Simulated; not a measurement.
# Bands by layer and vacuum level of the (110) face of zinc-blende GaP (18-atom slab), part 2 of 3

Aim: the bands that angle-resolved photoemission would see on the (110) face of zinc-blende GaP (18-atom slab), and the vacuum level.

DFT, PBEsol, plane-wave PAW, scalar-relativistic; PAW set soft_1.

So far, gap on the k-mesh (eV): step 2 (relaxation) 0.970.

## Step 3: Layer-resolved bands, DOS and potential

The main run: bands along the zone's path, each state's share in the top and middle regions, the DOS and the planar potential.

Input file input.yaml:

```yaml
crystal:
  lattice:
    - [3.8544390642, 0.0, 0.0]
    - [0.0, 5.451, 0.0]
    - [0.0, 0.0, 29.717756257]
  atoms:
    - { symbol: P, position: [0.5, 0.2781321378, 0.7655355507] }
    - { symbol: Ga, position: [0.0, 0.0713302946, 0.7442707468] }
    - { symbol: Ga, position: [0.5, 0.4977507679, 0.6966806269] }
    - { symbol: P, position: [0.0, 0.7472914682, 0.6935933947] }
    - { symbol: Ga, position: [0.0, 0.0027557752, 0.6288586319] }
    - { symbol: P, position: [0.5, 0.25363803, 0.6300697026] }
    - { symbol: Ga, position: [0.5, 0.5, 0.564850775] }
    - { symbol: P, position: [0.0, 0.75, 0.564850775] }
    - { symbol: Ga, position: [0.0, 0.0, 0.5] }
    - { symbol: P, position: [0.5, 0.25, 0.5] }
    - { symbol: Ga, position: [0.5, 0.5, 0.435149225] }
    - { symbol: P, position: [0.0, 0.75, 0.435149225] }
    - { symbol: Ga, position: [0.0, 0.0027557752, 0.3711413681] }
    - { symbol: P, position: [0.5, 0.25363803, 0.3699302974] }
    - { symbol: Ga, position: [0.5, 0.4977507679, 0.3033193731] }
    - { symbol: P, position: [0.0, 0.7472914682, 0.3064066053] }
    - { symbol: Ga, position: [0.0, 0.0713302946, 0.2557292532] }
    - { symbol: P, position: [0.5, 0.2781321378, 0.2344644493] }
kpoints:
  mp_grid: { grid: [8, 6, 1] }
scf:
  occupations: { method: fermi_dirac, width: 0.02 }
  n_extra_bands: 21
hamiltonian:
  xc: pbesol
  pseudopotentials: { kind: paw, paw: { folder: soft_1 }, xc_functional: pbe }
output:
  forces: true
  write_potential: true
  volumetric_format: []
  dos:
    projected:
      site_lists:
        layer_1: [1, 0]
        layer_2: [3, 2]
        layer_3: [5, 4]
        middle: [8, 9]
        other_layers: [6, 7, 10, 11, 12, 13, 14, 15, 16, 17]
    de: 0.05
    e_range: [-30, 12]
    method: { smearing: { sigma: 0.12, scheme: gaussian } }
  eigenstates:
    kpoints:
      - [0.5, 0.0, 0.0]
      - [0.45, 0.0, 0.0]
      - [0.4, 0.0, 0.0]
      - [0.35, 0.0, 0.0]
      - [0.3, 0.0, 0.0]
      - [0.25, 0.0, 0.0]
      # [... 28 more points ...]
      - [0.5, 0.125, 0.0]
      - [0.5, 0.0625, 0.0]
    e_range: [-8.0, 6.0]
    unfold:
      supercell_matrix: [[1, 0, 0], [0, 1, 0], [0, 0, 1]]
      layers:
        axis: 3
        edges: [0.099865, 0.338168, 0.396295, 0.603705, 0.66183, 0.900133]
```

The run is started by

```
dft run input.yaml --threads 4 --pin off --max-ram 11264MiB --backend cpu --events-out ev --progress --plain --runs-dir out
```

Numbers of over 12 decimals in the logs are rounded to 6 here.

Log:

```text
[...]
Crystal: 18 atoms, lattice volume = 624.386 Å³
Basis set: ecut = 420 eV, 12205 PW (Γ), exchange–correlation on 54×80×400 points (8 copies of the dense FFT grid, shifted against one another)
Bands: 102, of which v1, the nominal top of the filled ones, is band 81 counted from 1 (80 counted from 0)
Symmetry: 4 space group operations
[...]
k-points: 20 of 48 (time reversal used)
[...]
SCF iter   1: F=—  HF=-40356.781786 eV  |F-HF|=—  |Δ(HF+E_count)|=         —  Δρ=3.53e-2  dr2=9.13e0  ethr=3.10e-3  ⟨swp⟩=8.8  Hψ=9942  notcnv=0  defer=19
[...]
SCF iter  10: F=-40354.216045 eV  HF=-40354.216045 eV  |F-HF|=1.06e-7  |Δ(HF+E_count)|=   1.35e-7  Δρ=3.45e-6  dr2=7.39e-8  ethr=6.17e-11  ⟨swp⟩=20.2  Hψ=21598  notcnv=0
SCF 1 converged in 10 iterations: F = -40354.216045 eV  dr2 = 7.39e-8
[...]
NSCF: frozen V_eff on 36 k-points
[...]
SCF converged after 10 iterations
Free energy (F): -40354.216045 eV
[...]
Internal energy: -40354.216045 eV  (E = F + TS)
E sigma→0 (E₀):  -40354.216045 eV
Fermi energy:    2.328356 eV
[...]
--- Forces (eV/Å), atoms counted from 1 ---
  atom   1  P      0.00000000     0.00506907     0.00318147
  atom   2  Ga    -0.00000000    -0.00544441    -0.00544402
  atom   3  Ga     0.00000000    -0.00318691    -0.01323079
  atom   4  P      0.00000000     0.00503360     0.00993884
  atom   5  Ga     0.00000000    -0.00409468    -0.00142460
  atom   6  P      0.00000000    -0.00529376     0.01572677
  atom   7  Ga     0.00000000     0.00644999     0.03002721
  atom   8  P      0.00000000    -0.00320560    -0.10740520
  atom   9  Ga     0.00000000    -0.01011595     0.00000000
  atom  10  P      0.00000000     0.01945121     0.00000000
  atom  11  Ga     0.00000000     0.00644999    -0.03002721
  atom  12  P      0.00000000    -0.00320560     0.10740520
  atom  13  Ga     0.00000000    -0.00409468     0.00142460
  atom  14  P      0.00000000    -0.00529376    -0.01572677
  atom  15  Ga     0.00000000    -0.00318691     0.01323079
  atom  16  P      0.00000000     0.00503360    -0.00993884
  atom  17  Ga    -0.00000000    -0.00544441     0.00544402
  atom  18  P      0.00000000     0.00506907    -0.00318147
  max |Σ_I F_I| component: 1.01e-5 eV/Å
--- Band table (eV; the first three rows and the last of 20) ---
  k-point 0: bands = [... 77 lower, 1.5928, 1.6876, 1.7419, 1.8428, 3.4424, 3.5857, 3.6069, 3.9247, ... 17 higher]
  k-point 1: bands = [... 77 lower, 1.4382, 1.5008, 1.5350, 1.6148, 3.4388, 3.6499, 3.9811, 4.0080, ... 17 higher]
  k-point 2: bands = [... 77 lower, 0.9934, 1.0101, 1.2356, 1.2639, 3.4199, 3.6448, 3.7974, 3.8719, ... 17 higher]
  k-point 19: bands = [... 77 lower, 0.5584, 0.6487, 1.0404, 1.1785, 3.2543, 3.6992, 3.9656, 4.7236, ... 17 higher]
```

Run time: 2.6 min. Hardware: 4 threads of Arm Neoverse V2, shared host; peak memory 2.8 GiB.

In the SCF lines HF is the Harris–Foulkes energy and dr2 the Hartree energy of the density residual, in eV; the loop may stop once dr2 is under the threshold and the program's other checks hold. Hψ counts applications of the Hamiltonian.

Numbers from this step:

```yaml
free_energy: -40354.2160 eV
fermi_energy: 2.328 eV
gap_on_the_k_mesh: 0.9716 eV
zero_of_energy: valence-band maximum
share_of_occupied_states_in_no_projected_shell: 0.0028 of the occupied states in the window
ionisation_potential_upper_face: 5.314 eV
upper_vacuum_level_less_the_lowest_empty_level_kohn_sham_affinity: 4.342 eV
ionisation_potential_lower_face: 5.314 eV
```

A(k,E), total over k along the path and E. Zero: valence-band maximum.

Values in eV⁻¹, 12 rows by 16 columns, each cell a mean:
```
3.4 4.2 6.4 6.6 6.8 6.1 5.1 7.0 7.7 6.7 4.7 5.4 7.3 4.8 3.6 3.2
5.1 5.6 6.0 7.0 4.8 4.0 3.9 3.0 3.7 6.3 6.1 4.6 4.6 5.4 5.7 5.3
5.3 4.5 3.7 4.0 5.6 6.5 6.5 5.9 5.0 2.5 2.4 2.6 2.2 3.5 4.3 5.1
2.2 1.8 0.5 0.3 1.2 1.2 1.1 1.7 1.0 0.2 0.2 0.8 1.1 1.3 2.0 2.2
0.3 0.3 0.4 1.3 3.6 2.8 0.7 0.4 0.4 0.3 0.3 0.3 0.3 0.2 0.3 0.3
2.2 2.5 3.4 5.5 5.0 6.0 8.2 8.2 7.0 6.0 4.5 4.0 3.7 2.8 2.3 2.2
4.8 5.5 5.5 4.7 4.3 4.6 5.8 8.4 9.7 5.8 6.1 5.5 5.3 6.0 5.2 4.9
7.7 6.4 6.1 6.2 5.5 5.1 4.4 1.5 1.0 5.5 3.7 4.3 4.9 5.5 8.3 8.1
2.9 4.4 5.2 3.5 3.1 2.6 1.6 2.2 2.8 1.5 3.3 3.8 3.7 3.4 2.0 2.5
1.4 2.2 1.6 1.5 1.4 1.4 1.5 2.1 2.2 3.7 1.8 0.3 0.2 0.2 0.3 0.5
5.3 2.9 1.9 1.7 1.7 2.6 3.4 2.3 2.3 3.1 6.5 5.0 2.7 3.8 6.0 6.3
2.2 2.7 2.6 2.3 2.3 1.7 1.1 1.6 1.6 1.0 0.7 3.7 6.0 4.8 2.6 2.2
```
Columns: k along the path (Å⁻¹) from 0 to 2.78 (not evenly spaced); rows upwards: E (eV) from -7.21 to 4.59.

A(k,E), top over k along the path and E. Zero: valence-band maximum.

Ten even steps from '0' (0.03 eV⁻¹) to '9' (3.06 eV⁻¹), each cell a mean:
```
1122234454444323344457654313453332111
3223444544443344566653223453322212233
3443345543222222211134554334553233233
3334433543333334333443222222225654543
3332133345445554333334443321111123323
1112320013443333444410000122223331011
3331000000000000000000000000000013433
0000000000000000000000000000000000000
0000000002332100000000000000000000000
0011122344445665332333333222222211100
4333333454344446999865444444443333444
4444434322222345679863443334334444444
4444444444555443310265223433334433344
3333344443333332100003411134444444333
2222344543332221110000253212333345532
2233443111111110112230002322211100012
0002211111111101111113200000000000000
0021110011110011222222340000000000000
3311011000001111111111236100000000123
5532111111111222111111123863122457765
2123322222222111111111000146777642222
0000000000000000000000000001110000000
```
Columns: k along the path (Å⁻¹) from 0 to 2.78 (not evenly spaced); rows upwards: E (eV) from -7.21 to 4.59.

A(k,E), middle over k along the path and E. Zero: valence-band maximum.

Values in eV⁻¹, 12 rows by 16 columns, each cell a mean:
```
1.20 1.44 2.41 2.27 2.34 2.24 1.71 2.40 2.55 2.16 1.35 2.04 3.23 1.74 1.40 1.16
1.76 1.99 1.92 2.68 1.82 1.35 1.25 0.97 1.31 2.56 2.45 1.49 1.24 1.81 1.88 1.82
2.20 1.74 1.26 1.09 1.74 2.16 2.26 2.17 1.78 0.43 0.45 0.72 0.69 1.35 1.90 2.17
0.45 0.37 0.12 0.10 0.36 0.37 0.30 0.39 0.24 0.06 0.06 0.16 0.24 0.19 0.30 0.43
0.08 0.07 0.12 0.44 1.26 0.95 0.24 0.11 0.10 0.08 0.07 0.07 0.07 0.06 0.06 0.07
0.36 0.53 0.93 1.81 1.57 1.91 2.63 2.42 1.98 1.82 1.21 1.03 0.85 0.46 0.35 0.33
1.20 1.74 1.92 1.55 1.46 1.54 1.95 3.37 3.88 2.09 2.35 2.04 2.11 2.41 1.71 1.27
3.83 2.83 2.25 2.05 1.80 1.84 1.92 0.63 0.41 2.19 1.20 1.45 1.40 1.68 3.47 4.00
0.92 1.65 2.02 1.52 1.31 1.10 0.45 0.63 0.87 0.41 1.46 1.69 1.88 1.71 0.79 0.71
0.52 0.66 0.45 0.44 0.44 0.40 0.46 0.81 0.81 1.36 0.54 0.11 0.09 0.09 0.11 0.20
1.55 0.80 0.63 0.62 0.65 0.95 1.24 0.67 0.67 1.08 2.33 1.44 0.54 0.95 1.84 1.91
1.05 1.27 1.15 1.01 0.99 0.81 0.59 0.85 0.84 0.52 0.34 1.66 2.57 2.13 1.20 1.07
```
Columns: k along the path (Å⁻¹) from 0 to 2.78 (not evenly spaced); rows upwards: E (eV) from -7.21 to 4.59.

Peaks of A(k,E) at the labelled points: for each region the eleven nearest the zero at most, each over 6 % of that point's highest, and the highest may be left out; weight and spread sum the levels within three half widths or 0.3 eV, so near peaks share levels. Peaks of the spectral function, the first 40 of 132 rows:

```csv
point,weight on,E (eV),A (1/eV),weight near the peak,rms spread of levels (eV)
X,total,-2.51,10.47,5,0.109
X,total,-2.01,7.473,3,0.096
X,total,-1.87,6.818,4,0.148
X,total,-1.71,5.896,4,0.21
X,total,-1.43,4.91,2,0.134
X,total,-0.99,5.13,2,0.08
X,total,-0.83,5.075,2,0.08
X,total,1.01,6.823,2,0.037
X,total,1.93,8.131,4,0.14
X,total,2.17,6.224,4,0.167
X,total,2.33,5.778,2,0.081
X,top,-1.99,2.261,1.357,0.144
X,top,-1.87,2.509,1.357,0.144
X,top,-1.71,1.989,1.262,0.183
X,top,-1.43,1.091,0.542,0.129
X,top,-0.99,2.159,0.829,0.08
X,top,-0.83,1.957,0.829,0.08
X,top,1.01,2.643,0.79,0.036
X,top,1.81,0.945,0.354,0.089
X,top,1.97,1,0.648,0.16
X,top,2.17,1.506,0.636,0.141
X,top,2.31,1.045,0.447,0.076
X,middle,-2.89,4.617,2.663,0.124
X,middle,-2.73,6.147,3.434,0.161
X,middle,-2.53,4.5,2.481,0.102
X,middle,-2.09,1.685,0.492,0.069
X,middle,-1.71,1.211,0.928,0.233
X,middle,-1.43,2.057,0.674,0.123
X,middle,-0.83,0.676,0.19,0.073
X,middle,0.99,1.078,0.288,0.034
X,middle,1.95,4.298,1.661,0.1
X,middle,2.33,2.901,0.731,0.06
X,middle,2.67,1.562,0.784,0.115
Γ,total,-2.57,8.178,3,0.085
Γ,total,-2.43,6.417,3,0.085
Γ,total,-2.07,9.717,3,0.062
Γ,total,-1.63,4.902,1,0
Γ,total,-1.05,8.114,3,0.077
Γ,total,-0.65,5.34,2,0.133
Γ,total,-0.23,9.547,5,0.112
```

The DOS has structure finer than the step of the table below, so its rows give means over 1 eV, whole bins alone (the curve runs from -16.6 to 4.36 eV). Peaks (eV: height): total -14.4: 261; P 3p -6.3: 7.34, -2.5: 9.43, -2.0: 9.55, -0.7: 8.56; Ga 4p -2.5: 4.53, -2.0: 4.17, 2.9: 3.86, 4.1: 5.29; P 3s -14.6: 1.62, -9.7: 6.30, -6.2: 0.905, 2.9: 1.55; Ga 4s -10.3: 1.67, -6.3: 6.49, 2.9: 3.39.

The DOS by E, zero at the valence-band maximum; means over each step; values in states/eV/cell:

| E (eV) | total | P 3p | Ga 4p | P 3s | Ga 4s | Ga 3d |
| --- | --- | --- | --- | --- | --- | --- |
| -16 | 0 | 0 | 0 | 0 | 0 | 0 |
| -15 | 46.1 | 0.133 | 0.0919 | 0.361 | 0.0265 | 45.5 |
| -14 | 43.9 | 0.119 | 0.0252 | 0.0718 | 0.00616 | 43.7 |
| -13 | 0.0119 | 1.3e-4 | 5.8e-4 | 0.00592 | 0.00514 | 0 |
| -12 | 1.88 | 0.0694 | 0.316 | 0.847 | 0.606 | 0.0304 |
| -11 | 4.79 | 0.234 | 1.12 | 2.23 | 1.05 | 0.126 |
| -10 | 9.17 | 0.291 | 2.38 | 5.04 | 1.14 | 0.291 |
| -9 | 2.15 | 0.0385 | 0.623 | 1.33 | 0.0954 | 0.0642 |
| -8 | 0 | 0 | 0 | 0 | 0 | 0 |
| -7 | 1.36 | 0.614 | 0.104 | 0.0420 | 0.583 | 0.00325 |
| -6 | 9.63 | 4.23 | 0.978 | 0.688 | 3.63 | 0.0351 |
| -5 | 3.42 | 1.50 | 0.402 | 0.476 | 1.00 | 0.0211 |
| -4 | 5.11 | 2.76 | 1.35 | 0.385 | 0.549 | 0.0249 |
| -3 | 10.5 | 6.29 | 3.16 | 0.369 | 0.536 | 0.0418 |
| -2 | 12.6 | 8.30 | 3.53 | 0.244 | 0.343 | 0.0561 |
| -1 | 9.87 | 7.40 | 1.97 | 0.240 | 0.128 | 0.0535 |
| 0 | 1.58 | 1.33 | 0.187 | 0.0226 | 0.00889 | 0.0118 |
| 1 | 0.758 | 0.0896 | 0.484 | 0.0826 | 0.0579 | 0.00151 |
| 2 | 6.74 | 1.41 | 2.73 | 0.697 | 1.33 | 0.0125 |
| 3 | 12.1 | 3.64 | 3.05 | 1.23 | 2.74 | 0.0196 |

Sums over each group's atoms; a table of it gives point samples, which can step over narrow peaks. The DOS of the group by E, zero at the valence-band maximum; 7 of 25 lines; values in states/eV:

| E (eV) | other layers: P 3p | other layers: Ga 4p | other layers: P 3s | other layers: Ga 4s | layer 2: P 3p | layer 3: P 3p | middle: P 3p |
| --- | --- | --- | --- | --- | --- | --- | --- |
| -16 | 0 | 0 | 0 | 0 | 0 | 0 | 0 |
| -15 | 0.00112 | 0.00120 | 0.00630 | 8.6e-4 | 5.3e-4 | 1.5e-5 | 3.4e-6 |
| -14 | 5.6e-4 | 8.9e-5 | 7.2e-5 | 1.4e-5 | 1.5e-4 | 1.4e-4 | 1.0e-4 |
| -13 | 0 | 0 | 0 | 0 | 0 | 0 | 0 |
| -12 | 0.0365 | 0.168 | 0.504 | 0.373 | 0.00556 | 0.00662 | 0.0108 |
| -11 | 0.134 | 0.620 | 1.32 | 0.646 | 0.0283 | 0.0351 | 0.0314 |
| -10 | 0.170 | 1.38 | 2.91 | 0.656 | 0.0387 | 0.0258 | 0.0380 |
| -9 | 0.00316 | 0.0599 | 0.122 | 0.00698 | 7.5e-4 | 5.1e-4 | 2.2e-4 |
| -8 | 0 | 0 | 0 | 0 | 0 | 0 | 0 |
| -7 | 0.00877 | 0.00294 | 4.6e-4 | 0.00688 | 0.00168 | 0.00265 | 0.00167 |
| -6 | 1.75 | 0.393 | 0.303 | 1.58 | 0.504 | 0.370 | 0.283 |
| -5 | 0.931 | 0.233 | 0.298 | 0.623 | 0.305 | 0.115 | 0.157 |
| -4 | 0.958 | 0.490 | 0.174 | 0.243 | 0.178 | 0.258 | 0.211 |
| -3 | 3.45 | 1.83 | 0.169 | 0.279 | 0.807 | 0.734 | 0.815 |
| -2 | 5.23 | 2.22 | 0.159 | 0.226 | 1.03 | 0.985 | 1.09 |
| -1 | 3.89 | 1.07 | 0.140 | 0.0826 | 0.641 | 0.740 | 0.596 |
| 0 | 0.230 | 0.0291 | 0.00168 | 8.8e-4 | 0.0459 | 0.0535 | 0.0474 |
| 1 | 0.0201 | 0.138 | 0.0294 | 0.00375 | 0.00189 | 0.00117 | 5.6e-4 |
| 2 | 0.912 | 1.83 | 0.407 | 0.775 | 0.238 | 0.124 | 0.114 |
| 3 | 1.87 | 1.70 | 0.677 | 1.50 | 0.338 | 0.348 | 0.463 |
| 4 | 1.29 | 2.77 | 0.716 | 0.643 | 0.236 | 0.228 | 0.200 |

Simulated valence spectra by photon energy, shown to 13 eV, since a deeper line would dwarf them at some energies; the 100 % can be that line's tail at the edge; this run's widths, added to any smearing of the DOS itself: Gaussian 0.45 eV, Lorentzian 0.1 eV plus 0.05 an eV of depth. The intensity by binding energy, zero at the valence-band maximum; values in % of the maximum within 13 eV:

```
binding energy (eV)  21.2 eV  150 eV  1486.7 eV  5950 eV
               -1.0     1.48    1.33       1.60     1.21
               -0.5     2.68    1.63       2.05     1.63
                0.0     13.8    3.94       5.38     4.41
                0.5     59.3    13.7       18.5     16.2
                1.0     89.3    19.0       28.2     27.0
                1.5     95.6    18.5       31.5     32.5
                2.0     96.4    17.8       34.0     38.5
                2.5     82.0    14.9       31.3     37.6
                3.0     69.7    13.2       29.3     38.5
                3.5     56.6    11.5       26.8     37.6
                4.0     31.4    8.23       19.3     30.1
                4.5     19.4    7.17       17.3     31.3
                5.0     20.5    8.13       20.7     40.3
                5.5     26.5    9.98       27.5     57.3
                6.0     35.3    12.4       37.5     84.0
                6.5     28.6    10.8       32.6     74.4
                7.0     8.66    6.59       13.3     23.8
                7.5     3.52    6.13       9.10     11.1
                8.0     2.81    6.95       9.84     10.6
                8.5     3.84    8.75       13.5     15.6
                9.0     9.56    13.5       26.8     37.2
                9.5     19.4    20.9       50.7     79.6
               10.0     21.6    24.3       61.2     99.8
               10.5     17.1    25.0       56.1     88.3
               11.0     10.3    26.5       48.7     68.1
               11.5        -    31.3       46.5     53.2
               12.0        -    41.1       50.1     41.4
               12.5        -    60.9       64.2     33.8
```

Maxima picked by a test of local sharpness, so broad peaks and shoulders can be missing; peaks within 0.45 eV of a curve's cut are left out. Valence peaks, by row:

| photon energy (eV) | binding energy (eV) | height (% of the maximum within 13 eV) | main shell | its share (%) |
| --- | --- | --- | --- | --- |
| 21.2 | 9.864 | 21.95 | Ga 4p | 61.42 |
| 21.2 | 6.164 | 36.74 | P 3p | 79.51 |
| 21.2 | 1.764 | 100 | P 3p | 74.16 |
| 150 | 14.51 | 1180 | Ga 3d | 99.93 |
| 150 | 6.164 | 12.75 | P 3p | 41.54 |
| 150 | 1.714 | 18.83 | P 3p | 77.42 |
| 150 | 0.9144 | 19.28 | P 3p | 80.01 |
| 1487 | 14.51 | 1130 | Ga 3d | 99.66 |
| 1487 | 10.01 | 61.33 | P 3s | 54.5 |
| 1487 | 6.214 | 39.75 | Ga 4s | 52.86 |
| 1487 | 1.864 | 34.43 | P 3p | 51.55 |
| 5950 | 14.51 | 381 | Ga 3d | 98.08 |
| 5950 | 10.01 | 100 | P 3s | 65.04 |
| 5950 | 6.214 | 91.28 | Ga 4s | 79.29 |
| 5950 | 3.214 | 39.26 | Ga 4s | 35.04 |
| 5950 | 1.964 | 38.55 | Ga 4p | 35.67 |

[end of part 2 of 3]

[Logs are printed without paths, hosts, clocks, repeated set-up lines and the standing remarks that a program may print on its own settings, such as how far it seeks lower states.]

[Hosts, paths, dates, database ids (printed as entryN), source tags and the programs' standing remarks are cut or masked in the printed files.]

[Maps of the electrostatic potential energy from the program leave out the sawtooth potential of an applied field or a dipole correction, so their vacuum need not be flat; work functions include it.]
